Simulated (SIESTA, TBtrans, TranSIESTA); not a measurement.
# Transport through Au(111) with the stacking steps - - -, part 3 of 4

A study of how the conductance of Au(111) with the stacking steps - - - changes with the level of theory. The current runs along the third cell vector; the first and last atoms are layers of the leads.

SIESTA 5.4.2, TranSIESTA 5.4.2 and TBtrans 5.4.2; PBE, numerical atomic orbitals (DZP), PseudoDojo norm-conserving files converted to PSML; other levels are named step by step (the session's first sound run).

So far, transmission at the Fermi level: step 4 (T(E) at 0 V, case PBE, DZP) 0.795; step 6 (LDA PseudoDojo norm-conserving, case functional LDA) 0.794; step 8 (case energy shift 0.02 Ry) 0.791.

**10. T(E) at 0 V, case basis TZP, energy shift 0.002 Ry**

This step: PBE, numerical atomic orbitals (TZP), PseudoDojo norm-conserving files converted to PSML; open system by non-equilibrium Green functions (TBtrans 5.4.2).

TBT.fdf reads:

```
TS.Voltage 0 eV
%block TBT.k
  18 0 0 0.0
  0 18 0 0.0
  0 0 1 0.0
%endblock TBT.k
%block TBT.Contour.line
  from -1.02 eV to 1.02 eV
  delta 0.04 eV
  method mid-rule
%endblock TBT.Contour.line
TBT.T.Bulk true
TBT.DOS.Gf true
TBT.T.Eig 0
TBT.Elecs.Eta 0.0001 eV
%include DEV.fdf
```

Run with:

```
OMP_NUM_THREADS=1 mpirun -n 4 tbtrans TBT.fdf > long.tbt0.out
```

Output:

```text
[set-up: chosen lines alone; mixer, timer, moment and ruler lines and repeats of a warning are left out throughout]
                           *  WELCOME TO TBtrans  *
reinit: Reading from file TBT.fdf
reinit: System Label: DEV
tbt: Number of transport k-points = 164
tbt: Electronic temperature (reference)             =  300.0000 K
tbt: No applied bias
tbt:           >> Electrodes <<
tbt: >> Left
tbt:   Chemical shift                               =    0.000000 eV
tbt:   Electronic temperature                       =  300.000000 K
[...]
tbt:   Electronic temperature                       =  300.000000 K
tbt:   Electrode self-energy imaginary Eta          =  0.1000E-03 eV
ts:              >> TBtrans contour <<
 Left principal cell is perfect!
 Right principal cell is perfect!
Region (9): [A]-device
  [ 4 -- 12 ]
  [ 1 -- 3 ]
  [ 4 -- 6 ]
  [ 13 -- 15 ]
  [ 10 -- 12 ]
Region (4): [TRI] device region
tbt: [memory] sum of electrode and sparse: 9.737 MB
tbt: Estimated file size of DEV.TBT.nc: 12.071 MB
[...]
Currents (ensure entire Fermi function window):
Left -> Right, V [V] / I [A]:  0.00000     V /  0.00000     A
Left -> Right, V [V] / P [W]:  0.00000     V /  0.00000     W
```

It took 2.1 min on 4 MPI ranks of Arm Neoverse V1, shared host; peak memory 0.2 GiB.

One spin. The transmission by energy, zero at the Fermi level:

energy (eV), transmission and a bar from the least value:
```
   -1.000      0.628 
   -0.920      0.633 #
   -0.880      0.637 #
   -0.800      0.647 ##
   -0.720      0.656 ###
   -0.640      0.654 ###
   -0.600      0.653 ###
   -0.520      0.649 ##
   -0.440      0.650 ###
   -0.360      0.657 ###
   -0.320      0.682 ######
   -0.240      0.777 ##################
   -0.160      0.805 #####################
   -0.120      0.793 ###################
   -0.040      0.798 ####################
    0.000      0.797 ####################
    0.040      0.793 ###################
    0.120      0.786 ###################
    0.160      0.783 ##################
    0.240      0.779 ##################
    0.320      0.778 ##################
    0.360      0.779 ##################
    0.440      0.784 ##################
    0.520      0.774 #################
    0.600      0.837 #########################
    0.640      0.847 ##########################
    0.720      0.884 ##############################
    0.800      0.874 #############################
    0.880      0.876 #############################
    0.920      0.878 #############################
    1.000      0.875 #############################
```

The conductance is 0.795 G0, within 0.5 % of that of the case PBE, DZP. Per area that is a resistance of 0.00122 Ω µm².

**11. Self-consistent junction, 0 V, case basis SZP**

This step: PBE, numerical atomic orbitals (SZP), PseudoDojo norm-conserving files converted to PSML; open system by non-equilibrium Green functions (TranSIESTA 5.4.2).

Changed here: basis SZP. A smaller basis is cheaper as a rule and a larger one more complete; the conductance shows what that is worth. The electrode was run again at this level first.

DEV.fdf reads:

```
SystemLabel DEV
NumberOfAtoms 15
NumberOfSpecies 1
%block ChemicalSpeciesLabel
  1 79 Au
%endblock ChemicalSpeciesLabel
LatticeConstant 1.0 Ang
%block LatticeVectors
  2.948635 0.000000 0.000000
  1.474318 2.553593 0.000000
  0.000000 0.000000 36.113259
%endblock LatticeVectors
AtomicCoordinatesFormat Ang
%block AtomicCoordinatesAndAtomicSpecies
  0.000000 0.000000 1.203775 1
  1.474318 0.851198 3.611326 1
  2.948635 1.702395 6.018877 1
  0.000000 0.000000 8.426427 1
  1.474318 0.851198 10.833978 1
  2.948635 1.702395 13.241528 1
  1.474318 0.851198 15.649079 1
  0.000000 0.000000 18.056630 1
  2.948635 1.702395 20.464180 1
  0.000000 0.000000 22.871731 1
  1.474318 0.851198 25.279282 1
  2.948635 1.702395 27.686832 1
  0.000000 0.000000 30.094383 1
  1.474318 0.851198 32.501933 1
  2.948635 1.702395 34.909484 1
%endblock AtomicCoordinatesAndAtomicSpecies
XC.Functional GGA
XC.Authors PBE
PAO.BasisSize SZP
PAO.EnergyShift 0.01 Ry
PAO.SplitNorm 0.15
Mesh.Cutoff 300 Ry
ElectronicTemperature 300 K
Spin non-polarized
MaxSCFIterations 200
SCF.MustConverge true
SCF.DM.Tolerance 0.002
SCF.H.Tolerance 0.03 eV
TS.SCF.DM.Tolerance 0.0001
TS.SCF.H.Tolerance 2.205e-04 Ry
SCF.Mixer.Method Pulay
SCF.Mixer.Weight 0.05
SCF.Mixer.History 10
WriteMullikenPop 1
%block kgrid.MonkhorstPack
  10 0 0 0.0
  0 10 0 0.0
  0 0 2 0.0
%endblock kgrid.MonkhorstPack
%block TS.Elecs
  Left
  Right
%endblock TS.Elecs
%block TS.Elec.Left
  HS ELEC.TSHS
  DM-init bulk
  chemical-potential Left
  semi-inf-direction -A3
  electrode-position 1
  bulk true
  Eta 0.0001 eV
  Out-of-core true
  tbt.Out-of-core false
%endblock TS.Elec.Left
%block TS.Elec.Right
  HS ELEC.TSHS
  DM-init bulk
  chemical-potential Right
  semi-inf-direction +A3
  electrode-position end -1
  bulk true
  Eta 0.0001 eV
  Out-of-core true
  tbt.Out-of-core false
%endblock TS.Elec.Right
%block TS.ChemPots
  Left
  Right
%endblock TS.ChemPots
%block TS.ChemPot.Left
  mu V/2
  contour.eq
    begin
      C-Left
      T-Left
    end
%endblock TS.ChemPot.Left
%block TS.Contour.C-Left
  part circle
  from -130.0 eV + V/2 to -10 kT + V/2
  points 40
  method g-legendre
%endblock TS.Contour.C-Left
%block TS.Contour.T-Left
  part tail
  from prev to inf
  points 10
  method g-fermi
%endblock TS.Contour.T-Left
%block TS.ChemPot.Right
  mu -V/2
  contour.eq
    begin
      C-Right
      T-Right
    end
%endblock TS.ChemPot.Right
%block TS.Contour.C-Right
  part circle
  from -130.0 eV - V/2 to -10 kT - V/2
  points 40
  method g-legendre
%endblock TS.Contour.C-Right
%block TS.Contour.T-Right
  part tail
  from prev to inf
  points 10
  method g-fermi
%endblock TS.Contour.T-Right
TS.Elecs.Neglect.Principal true
TS.Contours.Eq.Pole 2.5 eV
%block TS.Contours.nEq
  neq
%endblock TS.Contours.nEq
%block TS.Contour.nEq.neq
  part line
  from -|V|/2 - 5 kT to |V|/2 + 5 kT
  delta 0.02 eV
  method mid-rule
%endblock TS.Contour.nEq.neq
Diag.ParallelOverK true
SaveElectrostaticPotential true
DM.UseSaveDM true
SolutionMethod transiesta
TS.Voltage 0 eV
TS.SCF.dQ.Converge false
TS.Contours.nEq.Eta 0.005 eV
```

Run with:

```
OMP_NUM_THREADS=1 mpirun -n 4 siesta DEV.fdf > szp.scf0.out
```

Output:

```text
[...]
initatomlists: Number of atoms, orbitals, and projectors:     15   195   375
siesta: k-grid: Number of k-points = 116
ts: Voltage                                         =    0.0000 Volts
Attempting to read DM, EDM from TSDE file... Failed...
Attempting to read DM from file... Failed...
InitMesh: MESH = 30 x 30 x 384 = 345600
[...]
iscf     Eharris(eV)        E_KS(eV)     FreeEng(eV)     dDmax    Ef(eV) dHmax(eV)
[...]
ts-scf:   10   -67774.131801   -67774.118173   -67774.118173  0.000131 -2.822559  0.128405
[...]
ts-scf:   12   -67774.102308   -67774.111796   -67774.111796  0.000107 -2.822559  0.067799
ts-q:   170.455    56.454     0.547    56.454     0.547  0.335E-02
ts-scf:   13   -67774.116975   -67774.113701   -67774.113701  0.000032 -2.822559  0.000850
[...]
SCF Convergence by DM+H criterion
max |DM_out - DM_in|         :     0.0000324934
max |H_out - H_in|      (eV) :     0.0008504472
     Q(TS) - Q(dev)          :     0.0033540497
SCF cycle converged after 13 iterations
Total charge                  [Q]  :    285.00335
Excess charge                [dQ]  :  3.35405E-03
siesta:         Total =  -60465.031378
siesta:         Fermi =      -2.822559
Job completed
```

Elapsed: 58 s, on 4 MPI ranks; peak memory 0.76 GiB.

The open region is not held to a fixed charge; it ends 0.0034 electron over neutrality, which is small.

**12. T(E) at 0 V, case basis SZP**

This step: PBE, numerical atomic orbitals (SZP), PseudoDojo norm-conserving files converted to PSML; open system by non-equilibrium Green functions (TBtrans 5.4.2).

TBT.fdf is that of step 10.

Run with:

```
OMP_NUM_THREADS=1 mpirun -n 4 tbtrans TBT.fdf > szp.tbt0.out
```

Output:

```text
[set-up: chosen lines alone; mixer, timer, moment and ruler lines and repeats of a warning are left out throughout]
                           *  WELCOME TO TBtrans  *
reinit: Reading from file TBT.fdf
reinit: System Label: DEV
tbt: Number of transport k-points = 164
tbt: Electronic temperature (reference)             =  300.0000 K
tbt: No applied bias
tbt:           >> Electrodes <<
tbt: >> Left
tbt:   Chemical shift                               =    0.000000 eV
tbt:   Electronic temperature                       =  300.000000 K
[...]
tbt:   Electronic temperature                       =  300.000000 K
tbt:   Electrode self-energy imaginary Eta          =  0.1000E-03 eV
ts:              >> TBtrans contour <<
 Left principal cell is perfect!
 Right principal cell is perfect!
Region (9): [A]-device
  [ 4 -- 12 ]
  [ 1 -- 3 ]
  [ 4 -- 5 ]
  [ 13 -- 15 ]
  [ 11 -- 12 ]
Region (5): [TRI] device region
tbt: [memory] sum of electrode and sparse: 2.289 MB
tbt: Estimated file size of DEV.TBT.nc: 6.326 MB
[...]
Currents (ensure entire Fermi function window):
Left -> Right, V [V] / I [A]:  0.00000     V /  0.00000     A
Left -> Right, V [V] / P [W]:  0.00000     V /  0.00000     W
```

It took 21 s on 4 MPI ranks; peak memory 0.2 GiB.

One spin. The transmission by energy, zero at the Fermi level:

```csv
energy (eV),transmission
-1.000,0.633
-0.960,0.636
-0.880,0.646
-0.840,0.652
-0.800,0.657
-0.720,0.656
-0.680,0.655
-0.640,0.654
-0.560,0.650
-0.520,0.650
-0.440,0.653
-0.400,0.656
-0.360,0.664
-0.280,0.764
-0.240,0.786
-0.200,0.784
-0.120,0.799
-0.080,0.800
-0.040,0.797
0.000,0.793
0.040,0.788
0.080,0.784
0.120,0.781
0.200,0.776
0.240,0.775
0.280,0.775
0.360,0.775
0.400,0.758
0.440,0.762
0.520,0.774
0.560,0.782
0.640,0.773
0.680,0.779
0.720,0.798
0.800,0.862
0.840,0.868
0.880,0.870
0.960,0.872
1.000,0.867
```

The conductance is 0.792 G0, within 0.5 % of that of the case PBE, DZP. Per area that is a resistance of 0.00123 Ω µm².

**13. The ladder of levels**

This step: transmission of one junction over levels of basis, functional and code, with cost (SIESTA post-processed).

The levels are set side by side. They share one geometry, unless a row names other leads, so they differ by the settings that each row names.

Times from shared hosts. Ladder, by row:

```csv
level,program,"T at E_F, sum over listed spins",conductance (G0),r.m.s. of T(E) from the first row,"core-minutes, all zero-bias steps"
"PBE, DZP",TBtrans,0.7948,0.7939,0,12.1
functional LDA,TBtrans,0.7936,0.7927,0.004136,11.99
energy shift 0.02 Ry,TBtrans,0.7907,0.7905,0.005244,11.53
"basis TZP, energy shift 0.002 Ry",TBtrans,0.7966,0.7955,0.004306,44.95
basis SZP,TBtrans,0.7926,0.7923,0.02082,5.6
```

1e-10 stands for smaller values and for energies where a level's lead has no channel. Transmission against energy, zero at the Fermi level:

```csv
energy (eV),"PBE, DZP",functional LDA,energy shift 0.02 Ry,"basis TZP, energy shift 0.002 Ry",basis SZP
-1.000,0.629,0.628,0.627,0.628,0.633
-0.920,0.632,0.628,0.629,0.633,0.640
-0.800,0.645,0.641,0.640,0.647,0.657
-0.720,0.652,0.649,0.648,0.656,0.656
-0.600,0.649,0.648,0.648,0.653,0.650
-0.520,0.649,0.648,0.649,0.649,0.650
-0.400,0.652,0.652,0.653,0.652,0.656
-0.320,0.676,0.664,0.670,0.682,0.694
-0.200,0.794,0.793,0.781,0.794,0.784
-0.160,0.805,0.788,0.794,0.805,0.794
-0.120,0.794,0.795,0.799,0.793,0.799
0.000,0.795,0.794,0.791,0.797,0.793
0.120,0.783,0.781,0.779,0.786,0.781
0.200,0.779,0.777,0.775,0.781,0.776
0.320,0.777,0.775,0.774,0.778,0.775
0.400,0.779,0.777,0.776,0.781,0.758
0.480,0.767,0.767,0.768,0.787,0.768
0.600,0.837,0.838,0.839,0.837,0.789
0.720,0.865,0.866,0.865,0.884,0.798
0.800,0.874,0.873,0.873,0.874,0.862
0.880,0.876,0.877,0.877,0.876,0.870
1.000,0.872,0.870,0.870,0.875,0.867
```

**14. The electrode run with other settings**

This step: PBE, numerical atomic orbitals (DZP), PseudoDojo norm-conserving files converted to PSML; periodic bulk run (SIESTA 5.4.2).

System of this step: principal layer of the lead. The cell holds 3 atoms: 3 Au. Cell: a = 2.949 Å, b = 2.949 Å, c = 7.223 Å, α = 90.0°, β = 90.0°, γ = 60.0°. The structure's axis is c.

ELEC.fdf reads:

```
SystemLabel ELEC
NumberOfAtoms 3
NumberOfSpecies 1
%block ChemicalSpeciesLabel
  1 79 Au
%endblock ChemicalSpeciesLabel
LatticeConstant 1.0 Ang
%block LatticeVectors
  2.948635 0.000000 0.000000
  1.474318 2.553593 0.000000
  0.000000 0.000000 7.222652
%endblock LatticeVectors
AtomicCoordinatesFormat Ang
%block AtomicCoordinatesAndAtomicSpecies
  0.000000 0.000000 1.203775 1
  1.474318 0.851198 3.611326 1
  2.948635 1.702395 6.018877 1
%endblock AtomicCoordinatesAndAtomicSpecies
XC.Functional GGA
XC.Authors PBE
PAO.BasisSize DZP
PAO.EnergyShift 0.01 Ry
PAO.SplitNorm 0.15
Mesh.Cutoff 300 Ry
ElectronicTemperature 300 K
Spin non-polarized
MaxSCFIterations 200
SCF.MustConverge true
SCF.DM.Tolerance 0.0001
SCF.H.Tolerance 0.001 eV
SCF.Mixer.Method Pulay
SCF.Mixer.Weight 0.05
SCF.Mixer.History 10
WriteMullikenPop 1
%block kgrid.MonkhorstPack
  5 0 0 0.0
  0 5 0 0.0
  0 0 4 0.0
%endblock kgrid.MonkhorstPack
Diag.ParallelOverK true
TS.HS.Save true
TS.DE.Save true
```

Run with:

```
OMP_NUM_THREADS=1 mpirun -n 4 siesta ELEC.fdf > dzp.v0.lead.out
```

Output:

```text
[set-up: chosen lines alone; mixer, timer, moment and ruler lines and repeats of a warning are left out throughout]
                           *  WELCOME TO SIESTA  *
reinit: Reading from file ELEC.fdf
reinit: System Label: ELEC
Semicore shell(s) with  8 electrons included in the valence for Au
%block PAO.Basis                 # Define Basis set
# WARNING: This information might be incomplete!
Au                    5                    # Species label, number of l-shells
 n=5   0   1                         # n, l, Nzeta
   2.437
   1.000
 n=6   0   2                         # n, l, Nzeta
   6.130      4.444
   1.000      1.000
 n=5   1   1                         # n, l, Nzeta
   2.867
   1.000
 n=6   1   1                         # n, l, Nzeta
   6.130
   1.000
 n=5   2   2                         # n, l, Nzeta
   4.668      3.122
   1.000      1.000
%endblock PAO.Basis
siesta: System type = bulk
initatomlists: Number of atoms, orbitals, and projectors:      3    57    75
redata: Spin configuration                          = none
redata: Mesh Cutoff                                 =   300.0000 Ry
redata: Max. number of SCF Iter                     =      200
Total number of electrons:    57.000000
siesta: k-grid: Number of k-points = 53
Attempting to read DM from file... Failed...
InitMesh: MESH = 30 x 30 x 80 = 72000
InitMesh: Mesh cutoff (required, used) =   300.000   339.069 Ry
[...]
iscf     Eharris(eV)        E_KS(eV)     FreeEng(eV)     dDmax    Ef(eV) dHmax(eV)
   scf:    1   -12070.217892   -12084.625900   -12084.628546  1.726854  0.420889 11.978461
   scf:    2   -12088.973199   -12086.839167   -12086.842863  0.100976  0.174909 10.600690
   scf:    3   -12098.098837   -12094.661204   -12094.661209  0.663749 -1.296243  0.145670
   scf:    4   -12094.625632   -12094.647293   -12094.647298  0.024506 -1.378374  0.333015
   scf:    5   -12094.669921   -12094.662390   -12094.662395  0.024363 -1.433770  0.027651
   scf:    6   -12094.661653   -12094.662121   -12094.662126  0.003948 -1.423523  0.046152
   scf:    7   -12094.662591   -12094.662396   -12094.662401  0.002575 -1.420737  0.013364
   scf:    8   -12094.662432   -12094.662417   -12094.662422  0.000719 -1.419343  0.005074
mix: Pulay -- inversion failed, > SVD [rank/size] 3 / 7
   scf:    9   -12094.662420   -12094.662419   -12094.662424  0.000242 -1.420033  0.000641
   scf:   10   -12094.662419   -12094.662419   -12094.662424  0.000042 -1.420003  0.000155
SCF Convergence by DM+H criterion
max |DM_out - DM_in|         :     0.0000416697
max |H_out - H_in|      (eV) :     0.0001554380
SCF cycle converged after 10 iterations
[...]
siesta: E_KS(eV) =           -12094.6624
[...]
Max    0.007315    constrained
[...]
siesta: Final energy (eV):
siesta:  Band Struct. =   -1877.933880
siesta:       Kinetic =    3465.543197
siesta:       Hartree =    2219.922317
siesta:         Edftu =       0.000000
siesta:       Eso     =       0.000000
siesta:    Ext. field =       0.000000
siesta:         Exch. =   -2001.139079
siesta:         Corr. =    -123.744766
siesta:     Bulk bias =       0.000000
siesta:   Exch.-corr. =   -2124.883845
siesta:  Ion-electron =   -8258.626133
siesta:       Ion-ion =   -7396.617955
siesta:       Ekinion =       0.000000
siesta: D3 dispersion =       0.000000
siesta:         Total =  -12094.662419
siesta:         Fermi =      -1.420003
[...]
WARNING: BASIS_ENTHALPY and BASIS_HARRIS_ENTHALPY files are deprecated. They will be removed in future releases.
[...]
Mulliken Atomic Populations:
Atom #   charge [q] valence [e]  Species
     1    -0.000015   19.000015  Au
     2     0.000030   18.999970  Au
     3    -0.000015   19.000015  Au
--------------------
 Total     0.000000
[...]
Job completed
Job completed
```

Wall time 2.7 s (4 MPI ranks); peak memory 0.63 GiB.

The run finished with changed settings (lead_nz = 4 and scf_mesh = [5, 5, 2]); it serves as a test.

[end of part 3 of 4]

[Logs are printed without paths, hosts, clocks, repeated set-up lines and the standing remarks that a program may print on its own settings, such as how far it seeks lower states.]

[Hosts, paths, dates, database ids (printed as entryN), source tags and the programs' standing remarks are cut or masked in the printed files.]

[The hand estimate by Mott's formula is printed only where it lies within 25 % of the full integral.]
